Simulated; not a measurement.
# Zinc-blende AlN, displaced supercell (64 atoms): support functions against a reference, part 2 of 2

Aim: test how closely localised support functions follow the reference on zinc-blende AlN, displaced supercell (64 atoms), and at what cost. A setting counts as converged where the r.m.s. difference of forces stays under 1 % of the r.m.s. force.

Kohn-Sham DFT, PBE, PAW (set soft_2), plane waves.

The cell: 32 Al and 32 N. The Brillouin zone is sampled at Γ only, in a cell whose shortest periodic width is 9 Å.

So far. Step 11 (Support functions medium, radius 5.18 Å): Forces differ from the reference by 0.29 meV/Å r.m.s., 0.038 % of their size, well within a tolerance of 1 %; the energy by -2.7 meV/atom. Step 12 (Other settings): The program set the tetrahedra aside and kept another filling, so they aren't tested. Forces differ from the reference by 0.005 meV/Å r.m.s., 7.0e-4 % of their size.

**14. The reference in detail**

The comparisons rest on this run, so its electronic structure is set out here.

Length of the force by element:

```csv
element,coordination,atoms,mean length of the force (eV/Å),spread,least,most
Al,all,32,1.20,0.638,0.376,3.11
N,all,32,1.19,0.476,0.444,2.44
```

Löwdin charges by element (they lack the spilled electrons, 0.030 e an atom on average):

| element | coordination | atoms | mean charge (e) | spread | least | most |
| --- | --- | --- | --- | --- | --- | --- |
| Al | all | 32 | 1.08 | 0.0083 | 1.06 | 1.09 |
| N | all | 32 | -1.02 | 0.0117 | -1.05 | -0.999 |

States in the cell by windows of 1 eV, zero at the Fermi level; the larger projections on atomic orbitals stand beside the total:

| from (eV) | to (eV) | total | N p | Al p | Al s | N s |
| --- | --- | --- | --- | --- | --- | --- |
| -10 | -8 | 0.0 | 0.0 | 0.0 | 0.0 | 0.0 |
| -8 | -7 | 8.0 | 4.6 | 1.9 | 1.5 | 0.0 |
| -7 | -6 | 17.3 | 11.2 | 2.7 | 2.4 | 0.9 |
| -6 | -5 | 32.2 | 21.8 | 5.0 | 4.3 | 1.1 |
| -5 | -4 | 45.2 | 32.4 | 7.3 | 3.1 | 2.0 |
| -4 | -3 | 19.2 | 15.1 | 3.2 | 0.8 | 0.0 |
| -3 | -2 | 51.5 | 45.4 | 5.4 | 0.0 | 0.0 |
| -2 | -1 | 18.5 | 17.1 | 1.0 | 0.0 | 0.0 |
| -1 | 1 | 0.0 | 0.0 | 0.0 | 0.0 | 0.0 |
| 1 | 2 | 6.0 | 0.0 | 4.0 | 0.0 | 1.2 |
| 2 | 3 | 2.0 | 0.0 | 0.0 | 0.9 | 0.9 |
| 3 | 4 | 2.5 | 0.6 | 1.2 | 0.0 | 0.4 |
| 4 | 5 | 21.5 | 5.3 | 10.7 | 0.1 | 2.5 |

Between -17 and -10 eV lie 64 more states.

The levels nearest the highest filled one (over half full), pooled over k-points and spins:

| level less the highest filled one (eV) | occupation |
| --- | --- |
| -0.465 | 2 |
| -0.384 | 2 |
| -0.369 | 2 |
| -0.175 | 2 |
| -0.0889 | 2 |
| 0 | 2 |
| 3.07 | 0 |
| 3.11 | 0 |
| 3.21 | 0 |
| 3.90 | 0 |
| 5.48 | 0 |
| 5.52 | 0 |

Valence density in the ac plane at fractional y = 0.001, with atoms of Al within 0.2 Å of it. It is the smooth field of the valence electrons, not physical close to the nuclei.

Values in e/Å³, 13 rows by 16 columns, each cell a mean:
```
0.11 0.22 0.20 0.10 0.08 0.16 0.26 0.19 0.12 0.21 0.19 0.10 0.08 0.15 0.25 0.16
0.18 0.27 0.30 0.21 0.18 0.29 0.34 0.23 0.17 0.25 0.27 0.19 0.17 0.28 0.34 0.23
0.08 0.15 0.23 0.14 0.11 0.22 0.20 0.10 0.08 0.14 0.21 0.14 0.12 0.23 0.21 0.11
0.07 0.13 0.20 0.11 0.09 0.19 0.16 0.08 0.07 0.14 0.21 0.11 0.10 0.21 0.18 0.09
0.16 0.27 0.32 0.22 0.18 0.27 0.27 0.18 0.16 0.27 0.33 0.23 0.20 0.32 0.31 0.19
0.14 0.27 0.24 0.13 0.10 0.17 0.24 0.16 0.13 0.24 0.22 0.12 0.11 0.20 0.27 0.18
0.07 0.17 0.15 0.07 0.06 0.12 0.19 0.11 0.08 0.18 0.16 0.08 0.06 0.12 0.19 0.10
0.17 0.25 0.22 0.13 0.12 0.22 0.31 0.24 0.20 0.31 0.28 0.16 0.12 0.21 0.30 0.22
0.12 0.19 0.25 0.19 0.16 0.27 0.26 0.16 0.13 0.22 0.29 0.20 0.17 0.26 0.25 0.15
0.06 0.11 0.17 0.09 0.07 0.17 0.15 0.07 0.06 0.12 0.18 0.09 0.08 0.17 0.14 0.07
0.09 0.16 0.23 0.16 0.14 0.25 0.21 0.11 0.11 0.20 0.29 0.19 0.14 0.24 0.21 0.11
0.16 0.24 0.24 0.16 0.16 0.23 0.26 0.19 0.18 0.30 0.31 0.19 0.15 0.24 0.29 0.21
0.08 0.16 0.15 0.08 0.07 0.12 0.19 0.11 0.08 0.17 0.18 0.09 0.07 0.13 0.20 0.12
```
Columns run along a (8.8 Å), rows up along c (8.8 Å). Atoms in or near the plane, at fractional coordinates: Al at (0.00, 0.00), Al at (0.25, 0.25), Al at (0.00, 0.50), Al at (0.25, 0.75), Al at (0.51, 0.00), Al at (0.75, 0.25), Al at (0.50, 0.51), Al at (0.74, 0.75).

Electrostatic potential energy in the ac plane at fractional y = 0.001, with atoms of Al within 0.2 Å of it. With pseudopotentials it is smooth inside the atoms' cores, unlike the true potential.

Ten even steps from '_' (-8 eV) to '@' (12 eV), each cell a mean:
```
==....**@@@@@@@@@@%%--__----__::##@@@@@@@@%%++__::
____==##@@@@@@@@@@%%**::____::**%%@@@@@@@@@@##--__
==++##%%%%######%%%%%%##++++##%%%%%%####%%%%%%##++
%%%%%%%%++::..::++%%@@@@@@%%@@%%##==::::==##%%@@%%
@@@@@@**..__..__..**@@@@@@@@@@%%==__....__++%%@@@@
@@@@%%++__--**--__++%%@@@@@@@@##....++++__--%%@@@@
@@@@%%**__::==::__**%%@@@@@@@@##::__====__--%%@@@@
@@@@@@##--______--##%%@@@@@@%%%%++..____..**%%@@@@
####%%%%##++==++##%%%%##****##%%##**====**%%%%%%##
..--**%%%%%%%%%%%%%%**::__..--##%%%%%%%%@@%%##==::
::__::##@@@@@@@@@@##::__::..__==%%@@@@@@@@%%++__..
**::..**@@@@@@@@@@**....**++__--%%@@@@@@@@%%==__==
==....##@@@@@@@@@@##::__--::__==%%@@@@@@@@%%==__--
__..++%%@@@@@@@@@@%%++::____--##%%@@@@@@@@@@##--__
++**%%%%%%######%%%%%%##++**##%%%%%%####%%%%%%##++
%%@@@@%%**--::--**%%@@@@@@@@@@%%##--..::==##%%@@@@
@@@@@@##..__..__..**@@@@@@@@@@%%==__....__++%%@@@@
@@@@%%++__--**--__++%%@@@@@@@@##....++++__--%%@@@@
@@@@%%**__::++::__++%%@@@@@@@@##::__==--__--%%@@@@
@@@@%%##--______--##%%@@@@%%%%%%++..____..**%%@@@@
####%%%%##++==++##%%%%##****######++====**%%%%%%##
..--**%%%%%%%%%%@@%%**--____--**%%%%%%%%%%%%##++::
..__::##@@@@@@@@@@%%==__..::__--##@@@@@@@@%%**..__
**::__**@@@@@@@@@@##::__++++....##@@@@@@@@%%==__==
```
Columns run along a (8.8 Å; values clipped at the 3rd and 97th percentile), rows up along c (8.8 Å). Atoms in or near the plane, at fractional coordinates: Al at (0.00, 0.00), Al at (0.25, 0.25), Al at (0.00, 0.50), Al at (0.25, 0.75), Al at (0.51, 0.00), Al at (0.75, 0.25), Al at (0.50, 0.51), Al at (0.74, 0.75).

Mean Löwdin charges: Al +1.08, N -1.02 e (they miss 0.75 % of the electrons, so they add up to more than the cell's charge). The largest share in the top eV of filled states is N p (92 % of the projected weight), and in the lowest eV of empty states Al p (55 % of the projected weight).

**15. Structure statistics**

These statistics describe the geometry on which the runs were made.

Density 3.24 g/cm³, 10.50 Å³ an atom.

Pair distribution functions g(r), in bins of 0.2 Å:

| r (Å) | total | Al-Al | Al-N | N-N |
| --- | --- | --- | --- | --- |
| 1.70 | 0.12 | 0.00 | 0.25 | 0.00 |
| 1.90 | 4.46 | 0.00 | 8.91 | 0.00 |
| 2.10 | 0.06 | 0.00 | 0.13 | 0.00 |
| 2.30 | 0.00 | 0.00 | 0.00 | 0.00 |
| 2.50 | 0.00 | 0.00 | 0.00 | 0.00 |
| 2.70 | 0.00 | 0.00 | 0.00 | 0.00 |
| 2.90 | 0.25 | 0.54 | 0.00 | 0.47 |
| 3.10 | 4.86 | 9.66 | 0.00 | 9.73 |
| 3.30 | 0.13 | 0.25 | 0.00 | 0.25 |
| 3.50 | 1.03 | 0.00 | 2.06 | 0.00 |
| 3.70 | 2.76 | 0.00 | 5.53 | 0.00 |
| 3.90 | 0.01 | 0.00 | 0.02 | 0.00 |
| 4.10 | 0.00 | 0.00 | 0.00 | 0.00 |
| 4.30 | 0.85 | 1.60 | 0.00 | 1.79 |
| 4.50 | 0.48 | 1.01 | 0.04 | 0.82 |
| 4.70 | 1.44 | 0.00 | 2.88 | 0.00 |
| 4.90 | 0.75 | 0.00 | 1.49 | 0.00 |
| 5.10 | 0.01 | 0.06 | 0.00 | 0.00 |
| 5.30 | 2.39 | 4.76 | 0.00 | 4.82 |
| 5.50 | 1.20 | 2.15 | 0.24 | 2.15 |
| 5.70 | 1.88 | 0.00 | 3.76 | 0.00 |
| 5.90 | 0.07 | 0.00 | 0.12 | 0.01 |
| 6.10 | 0.72 | 1.48 | 0.00 | 1.40 |
| 6.30 | 0.89 | 1.13 | 0.61 | 1.20 |
| 6.50 | 2.00 | 0.00 | 3.99 | 0.00 |
| 6.70 | 0.13 | 0.07 | 0.18 | 0.08 |
| 6.90 | 1.85 | 3.69 | 0.02 | 3.69 |
| 7.10 | 0.76 | 0.42 | 1.10 | 0.41 |

Bonds by pair of elements; cutoffs follow the first minimum of g(r), held within bounds set by covalent radii, and pairs that aren't listed don't count as bonded:

```csv
pair A-B,cutoff (Å),bonds,mean length (Å),spread (Å),shortest (Å),B about A,A about B
Al-N,2.38,128,1.90,0.047,1.76,4,4
```

How many atoms have how many bonded neighbours:

```
element  mean   4
     Al     4  32
      N     4  32
```

Rings of the network by King's shortest-path rule, up to 12 atoms, one path for each pair of neighbours; H, halogens, alkali and alkaline-earth atoms are left out, and the last column divides by all other atoms, bonded or not:

```csv
ring size (atoms),rings,per network atom
6,127,1.98
```

For some of the pairs, g(r) has its first main peak near 3.10 Å (Al-Al), 1.90 Å (Al-N) and 3.10 Å (N-N). With the cutoffs above, all Al atoms have 4 and all N atoms have 4 bonded neighbours. All rings counted have 6 atoms.

The surroundings of Al45, picked at random, nearest first, numbered as they follow in the input and with coordinates relative to it.

```
atom      x      y      z  distance (Å)  bonds  Löwdin charge (e)     Fx     Fy  Fz (eV/Å)
Al45   0.00   0.00   0.00          0.00      4               1.09   1.47  -2.18       1.65
 N42  -1.03   0.99  -1.03          1.76      4              -1.05  -0.68   1.60      -1.17
 N64   1.11  -1.10  -1.04          1.88      4              -1.01   0.01  -0.50      -0.54
 N46   1.18   0.99   1.10          1.89      4              -1.01  -0.56   1.17       0.49
 N60  -1.05  -1.22   1.13          1.96      4              -1.01  -0.25   0.85      -0.40
Al43  -2.08   2.11   0.02          2.96      4               1.07  -0.59  -0.17       1.01
Al41  -2.13  -0.05  -2.10          3.00      4               1.09  -0.16  -1.27      -0.03
Al47   0.08   2.10  -2.15          3.01      4               1.08   0.56  -0.15      -0.09
Al33  -2.05  -0.11   2.26          3.06      4               1.07  -1.71  -1.02      -0.71
Al39   0.08   2.10   2.27          3.09      4               1.07   0.29   0.23      -0.79
 Al9   2.23  -0.03  -2.15          3.10      4               1.08  -0.14  -1.02      -0.48
Al27   2.20  -2.19   0.07          3.11      4               1.08   0.07  -0.35      -0.39
Al63   0.05  -2.22  -2.19          3.12      4               1.08  -0.43  -0.30       1.56
Al11   2.28   2.15   0.05          3.14      4               1.07  -0.17   0.01      -0.39
Al59  -2.22  -2.23  -0.01          3.15      4               1.09   1.50  -1.89       1.38
 Al1   2.27  -0.03   2.21          3.16      4               1.08   0.11   0.01       0.36
Al55   0.03  -2.26   2.23          3.18      4               1.08  -0.34   0.25       0.37
```

The column of bonds counts only the pairs Al-N within 2.38 Å; other neighbours, such as metal atoms beside each other in a compound, aren't counted, and periodic images can show an atom twice.

**16. Outcome**

```
free energy per atom                             : -462.0523 eV/atom
density                                          : 3.241 g/cm³
pressure                                         : 4.009 GPa
r.m.s. force component                           : 0.7631 eV/Å
gap (highest filled to lowest empty level) : 3.072 eV
wall time of the 11 DFT runs                     : 14 min
```

In words: Against plane waves at 420 eV, the forces differ by 0.28 meV/Å (0.037 %) with support functions medium. At 64 atoms the fastest of the runs at a preset level, support functions low, takes roughly 11 times the time of plane waves (whose run also made extra analyses, so the like-for-like ratio is larger), in 9 SCF cycles against 7. Differences between support functions and plane waves include what basis error the plane-wave run still has. As the radius goes from 3.35 to 5.18 Å, the force difference goes from 0.31 to 0.29 meV/Å, and the time from 44 s to 3.7 min.

Filled and empty levels are parted by 3.07 eV at Γ alone; the mesh holds the band edges only if they fold onto it, so the gap at this level can be narrower or closed, while semilocal functionals tend to narrow gaps against experiment. With the cutoffs above, all Al atoms have 4 and all N atoms have 4 bonded neighbours.

**Limits.** The geometry was built by rule, was displaced at random and isn't relaxed at this level: its force components are 0.76 eV/Å r.m.s. The pressure of 4.0 GPa belongs to a cell and atoms that aren't relaxed at this level.

Measured cost of this study's runs, whether or not they are used above (AlN, 64 atoms, k-mesh 1×1×1, cutoff 420 eV), all on 4 threads of Arm Neoverse V2, shared host:

| run | level | runs | wall time |
| --- | --- | --- | --- |
| SCF and DOS | PBE | 2 | 3.8 to 4 s each |
| SCF | PBE, medium-accuracy support functions | 7 | 44 s to 3.7 min each |
| SCF | PBE, low-accuracy support functions | 1 | 42 s |
| SCF | PBE, high-accuracy support functions | 1 | 2.3 min |

[Logs are printed without paths, hosts, clocks, repeated set-up lines and the standing remarks that a program may print on its own settings, such as how far it seeks lower states.]

[Hosts, paths, dates, database ids (printed as entryN), source tags and the programs' standing remarks are cut or masked in the printed files.]
